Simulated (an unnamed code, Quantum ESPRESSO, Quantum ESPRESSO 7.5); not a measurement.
# Complex bands of CaF2, fluorite type, lattice constant set to 5.417 Å

How good a tunnel barrier is CaF2, fluorite type, lattice constant set to 5.417 Å?

Calculated with Quantum ESPRESSO 7.5; plane-wave DFT, LDA, GBRV ultrasoft pseudopotentials (cross-check by the unnamed code with PAW datasets).

### 1. Starting point

The structure is cubic, space group Fm-3m (No. 225). The conventional cell has a = 5.417 Å, b = 5.417 Å, c = 5.417 Å, α = 90.00°, β = 90.00°, γ = 90.00°. Nearest to Ca lie 8 F at 2.35 Å. Nearest to F lie 4 Ca at 2.35 Å. Farther neighbours and most contacts between anions are not listed.

### 2. Self-consistent run

pwcond needs a cell whose third axis lies along the current and stands perpendicular to the other two.

scf.in reads:

```
&control
  prefix = 'scf'
  outdir = './out'
  pseudo_dir = './pseudo'
  calculation = 'scf'
  tprnfor = .true.
/
&system
  ibrav = 0
  nat = 6
  ntyp = 2
  ecutwfc = 40
  ecutrho = 200
  occupations = 'fixed'
  nbnd = 28
/
&electrons
  conv_thr = 1e-09
  mixing_beta = 0.6
  electron_maxstep = 120
/
ATOMIC_SPECIES
  Ca  40.0780  ca_lda_v1.uspp.F.UPF
  F   18.9984  f_lda_v1.4.uspp.F.UPF
CELL_PARAMETERS angstrom
  3.83039743368753 0.00000000000000 0.00000000000000
  0.00000000000000 3.83039743368753 0.00000000000000
  0.00000000000000 0.00000000000000 5.41700000000000
ATOMIC_POSITIONS crystal
  Ca  0.000000000000 0.000000000000 0.000000000000
  F   0.500000000000 0.000000000000 0.250000000000
  F   0.000000000000 0.500000000000 0.250000000000
  Ca  0.500000000000 0.500000000000 0.500000000000
  F   0.500000000000 0.000000000000 0.750000000000
  F   0.000000000000 0.500000000000 0.750000000000
K_POINTS automatic
  6 6 6 0 0 0
```

Started as:

```
> OMP_NUM_THREADS=1 mpirun -n 2 pw.x -nk 2 -in scf.in > scf.out
```

Output:

```text
Program PWSCF v.7.5 starts
[citation notice left out]

     Parallel version (MPI & OpenMP), running on       2 processor cores
     Number of MPI processes:                 2
     Threads/MPI process:                     1

     MPI processes distributed on     1 nodes
[...]
Current dimensions of program PWSCF are:
     Max number of different atomic species (ntypx) = 10
     Max number of k-points (npk) =  40000
     Max angular momentum in pseudopotentials (lmaxx) =  4
     Found identity + ( -0.5000 -0.5000 -0.5000) symmetry
     This is a supercell, fractional translations are disabled
     Message from routine setup:
     using ibrav=0 with symmetry is DISCOURAGED, use correct ibrav instead

     K-points division:     npool     =       2
     Subspace diagonalization in iterative solution of the eigenvalue problem:
     a serial algorithm will be used

     G-vector sticks info
     --------------------
     sticks:   dense  smooth     PW     G-vecs:    dense   smooth      PW
     Sum         845     673    213                25523    18321    3059

     Using Slab Decomposition

     bravais-lattice index     =            0
     lattice parameter (alat)  =       7.2384  a.u.
     unit-cell volume          =     536.3436 (a.u.)^3
     number of atoms/cell      =            6
     number of atomic types    =            2
     number of electrons       =        48.00
     number of Kohn-Sham states=           28
     kinetic-energy cutoff     =      40.0000  Ry
     charge density cutoff     =     200.0000  Ry
     scf convergence threshold =      1.0E-09
     mixing beta               =       0.6000
     number of iterations used =            8  plain     mixing
     Exchange-correlation=  SLA  PZ   NOGX NOGC
                           (   1   1   0   0   0   0   0)

     celldm(1)=   7.238402  celldm(2)=   0.000000  celldm(3)=   0.000000
     celldm(4)=   0.000000  celldm(5)=   0.000000  celldm(6)=   0.000000

     crystal axes: (cart. coord. in units of alat)
               a(1) = (   1.000000   0.000000   0.000000 )
               a(2) = (   0.000000   1.000000   0.000000 )
               a(3) = (   0.000000   0.000000   1.414214 )

     reciprocal axes: (cart. coord. in units 2 pi/alat)
               b(1) = (  1.000000  0.000000  0.000000 )
               b(2) = (  0.000000  1.000000  0.000000 )
               b(3) = (  0.000000  0.000000  0.707107 )

     PseudoPot. # 1 for Ca read from file:
     ./pseudo/ca_lda_v1.uspp.F.UPF
     Pseudo is Ultrasoft + core correction, Zval = 10.0
     Generated by new atomic code, or converted to UPF format
     Using radial grid of  845 points,  6 beta functions with:
                l(1) =   0
                l(2) =   0
                l(3) =   1
                l(4) =   1
                l(5) =   2
                l(6) =   2
     Q(r) pseudized with  8 coefficients,  rinner =    1.500   1.500   1.500
                                                       1.500   1.500

     PseudoPot. # 2 for F  read from file:
     ./pseudo/f_lda_v1.4.uspp.F.UPF
     Pseudo is Ultrasoft, Zval =  7.0
     Generated by new atomic code, or converted to UPF format
     Using radial grid of  799 points,  4 beta functions with:
                l(1) =   0
                l(2) =   0
                l(3) =   1
                l(4) =   1
     Q(r) pseudized with  8 coefficients,  rinner =    0.950   0.950   0.950

     atomic species   valence    mass     pseudopotential
     Ca               10.00    40.07800     Ca( 1.00)
     F                 7.00    18.99840     F ( 1.00)

     16 Sym. Ops., with inversion, found

   Cartesian axes

     site n.     atom                  positions (alat units)
         1        Ca     tau(   1) = (   0.0000000   0.0000000   0.0000000  )
         2        F      tau(   2) = (   0.5000000   0.0000000   0.3535534  )
         3        F      tau(   3) = (   0.0000000   0.5000000   0.3535534  )
         4        Ca     tau(   4) = (   0.5000000   0.5000000   0.7071068  )
         5        F      tau(   5) = (   0.5000000   0.0000000   1.0606602  )
         6        F      tau(   6) = (   0.0000000   0.5000000   1.0606602  )

     number of k points=    40
                       cart. coord. in units 2pi/alat
        k(    1) = (   0.0000000   0.0000000   0.0000000), wk =   0.0092593
        k(    2) = (   0.0000000   0.0000000   0.1178511), wk =   0.0185185
        k(    3) = (   0.0000000   0.0000000   0.2357023), wk =   0.0185185
        k(    4) = (   0.0000000   0.0000000  -0.3535534), wk =   0.0092593
        k(    5) = (   0.0000000   0.1666667   0.0000000), wk =   0.0370370
        k(    6) = (   0.0000000   0.1666667   0.1178511), wk =   0.0740741
        k(    7) = (   0.0000000   0.1666667   0.2357023), wk =   0.0740741
        k(    8) = (   0.0000000   0.1666667  -0.3535534), wk =   0.0370370
        k(    9) = (   0.0000000   0.3333333   0.0000000), wk =   0.0370370
        k(   10) = (   0.0000000   0.3333333   0.1178511), wk =   0.0740741
[...]
k(   40) = (  -0.5000000  -0.5000000  -0.3535534), wk =   0.0092593

     Dense  grid:    25523 G-vectors     FFT dimensions: (  36,  36,  48)

     Smooth grid:    18321 G-vectors     FFT dimensions: (  30,  30,  45)

     Estimated max dynamical RAM per process >      79.19 MB

     Estimated total dynamical RAM >     152.14 MB

     Check: negative core charge=   -0.000001

     Initial potential from superposition of free atoms

     starting charge      47.9905, renormalised to      48.0000
     Starting wfcs are   36 randomized atomic wfcs

     total cpu time spent up to now is        1.1 secs

     per-process dynamical memory:    45.2 Mb

     Self-consistent Calculation

     iteration #  1     ecut=    40.00 Ry     beta= 0.60
     Davidson diagonalization with overlap
     ethr =  1.00E-02,  avg # of iterations =  2.0

     total cpu time spent up to now is        1.6 secs

     total energy              =    -344.94355675 Ry
     estimated scf accuracy    <       0.60738775 Ry

     iteration #  2     ecut=    40.00 Ry     beta= 0.60
[...]
total energy              =    -345.12295318 Ry
     estimated scf accuracy    <       0.33447091 Ry

     iteration #  3     ecut=    40.00 Ry     beta= 0.60
[...]
total energy              =    -345.18192508 Ry
     estimated scf accuracy    <       0.00515399 Ry

     iteration #  4     ecut=    40.00 Ry     beta= 0.60
[...]
total energy              =    -345.18291766 Ry
     estimated scf accuracy    <       0.00295640 Ry

     iteration #  5     ecut=    40.00 Ry     beta= 0.60
[...]
total energy              =    -345.18351374 Ry
     estimated scf accuracy    <       0.00000619 Ry

     iteration #  6     ecut=    40.00 Ry     beta= 0.60
[...]
total energy              =    -345.18352216 Ry
     estimated scf accuracy    <       0.00000274 Ry

     iteration #  7     ecut=    40.00 Ry     beta= 0.60
[...]
total energy              =    -345.18352114 Ry
     estimated scf accuracy    <       0.00000182 Ry

     iteration #  8     ecut=    40.00 Ry     beta= 0.60
[...]
total energy              =    -345.18352165 Ry
     estimated scf accuracy    <       0.00000016 Ry

     iteration #  9     ecut=    40.00 Ry     beta= 0.60
[...]
total energy              =    -345.18352165 Ry
     estimated scf accuracy    <       0.00000002 Ry

     iteration # 10     ecut=    40.00 Ry     beta= 0.60
[...]
End of self-consistent calculation

          k = 0.0000 0.0000 0.0000 (  2301 PWs)   bands (ev):

   -32.2154 -32.1595 -16.8252 -16.4292 -15.9170 -15.5738 -13.5256 -13.5256
   -13.3995 -13.3995 -13.3995 -12.6292   0.2958   0.9356   0.9356   0.9356
     1.4642   1.4642   2.7940   2.7940   2.9164   2.9164   2.9164   3.1812
    10.2292  11.1227  12.3173  12.3173

          k = 0.0000 0.0000 0.1179 (  2309 PWs)   bands (ev):

   -32.2116 -32.1633 -16.8028 -16.4611 -15.8950 -15.5979 -13.5172 -13.5172
   -13.4080 -13.4080 -13.3444 -12.6786   0.4405   0.9595   0.9595   1.0645
     1.4122   1.4122   2.6920   2.8220   2.8220   2.9222   2.9222   3.0012
    10.4822  11.2133  12.2991  12.3764

          k = 0.0000 0.0000 0.2357 (  2304 PWs)   bands (ev):

   -32.2014 -32.1735 -16.7392 -16.5433 -15.8343 -15.6629 -13.4943 -13.4943
   -13.4313 -13.4313 -13.1975 -12.8147   0.8511   1.0317   1.0317   1.2873
     1.2873   1.4295   2.1317   2.5380   2.8780   2.8780   2.9301   2.9301
    11.1388  11.4443  12.2368  12.5435

          k = 0.0000 0.0000-0.3536 (  2236 PWs)   bands (ev):

   -32.1875 -32.1875 -16.6458 -16.6458 -15.7497 -15.7497 -13.4628 -13.4628
   -13.4628 -13.4628 -13.0034 -13.0034   1.1473   1.1473   1.1473   1.1473
     1.4562   1.4562   1.9604   1.9604   2.9196   2.9196   2.9196   2.9196
    11.6347  11.6347  12.5442  12.5444

          k = 0.0000 0.1667 0.0000 (  2311 PWs)   bands (ev):

   -32.2082 -32.1598 -16.7313 -16.4863 -16.0698 -15.6269 -13.5141 -13.4092
   -13.4049 -13.3876 -13.3085 -12.7184   0.4365   0.9770   1.0473   1.1248
     1.4049   1.5286   2.6382   2.6557   2.7661   2.7756   2.9283   3.1362
    10.7111  11.2605  12.3285  12.3882

          k = 0.0000 0.1667 0.1179 (  2316 PWs)   bands (ev):

   -32.2049 -32.1630 -16.7187 -16.5070 -16.0405 -15.6567 -13.5068 -13.4122
   -13.4122 -13.3880 -13.2624 -12.7573   0.5722   1.0653   1.0653   1.1724
     1.3785   1.4749   2.5936   2.6887   2.7714   2.7851   2.7851   2.9658
    10.9201  11.3455  12.3784  12.3784

[...]
highest occupied, lowest unoccupied level (ev):     3.1812   10.2292

!    total energy              =    -345.18352166 Ry
     estimated scf accuracy    <          7.8E-10 Ry

     The total energy is the sum of the following terms:
     one-electron contribution =    -133.59872417 Ry
     hartree contribution      =      91.00799306 Ry
     xc contribution           =     -60.49424878 Ry
     ewald contribution        =    -242.09854176 Ry

     convergence has been achieved in  10 iterations

     Forces acting on atoms (cartesian axes, Ry/au):

     atom    1 type  1   force =     0.00000000    0.00000000    0.00000000
     atom    2 type  2   force =     0.00000000    0.00000000   -0.00000012
     atom    3 type  2   force =     0.00000000    0.00000000   -0.00000012
     atom    4 type  1   force =     0.00000000    0.00000000    0.00000000
     atom    5 type  2   force =     0.00000000    0.00000000    0.00000012
     atom    6 type  2   force =     0.00000000    0.00000000    0.00000012

     Total force =     0.000000     Total SCF correction =     0.000001
     SCF correction compared to forces is large: reduce conv_thr to get better values

[...]
=------------------------------------------------------------------------------=
   JOB DONE.
=------------------------------------------------------------------------------=
```

Elapsed: 8.6 s, on 2 MPI ranks of AMD EPYC 9R45, shared host; peak memory 0.2 GiB.

This step gave:

| Property | Result |
| --- | --- |
| free energy | -4696.4611 eV |
| valence top, on the run's zero | 3.181 eV |
| conduction bottom, on the run's zero | 10.23 eV |
| gap by band count | 7.048 eV |

The program's own clock; routines nest. Time by routine:

```
     routine  wall time (s)  calls
       PWSCF           7.93      1
   electrons           6.76      1
     c_bands           5.41     10
     cegterg           4.98    200
       h_psi           3.67    753
        fftw           3.23  36118
    vloc_psi           3.01    753
    sum_band           1.05     10
    init_run           0.99      1
      calbec           0.48   1033
      hinit0           0.42      1
     wfcinit           0.35      1
         fft           0.35     68
h_psi:calbec           0.32    753
```

The run needed 10 iterations to bring the estimated error under 1e-09 Ry.

(Part 1 of 4 ends here.)

[Logs are printed without paths, hosts, clocks, repeated set-up lines and the standing remarks that a program may print on its own settings, such as how far it seeks lower states.]

[Hosts, paths, dates, database ids (printed as entryN), source tags and the programs' standing remarks are cut or masked in the printed files.]

[Maps of the electrostatic potential energy from the unnamed code leave out the sawtooth potential of an applied field or a dipole correction, so their vacuum need not be flat; planar profiles and work functions include it.]
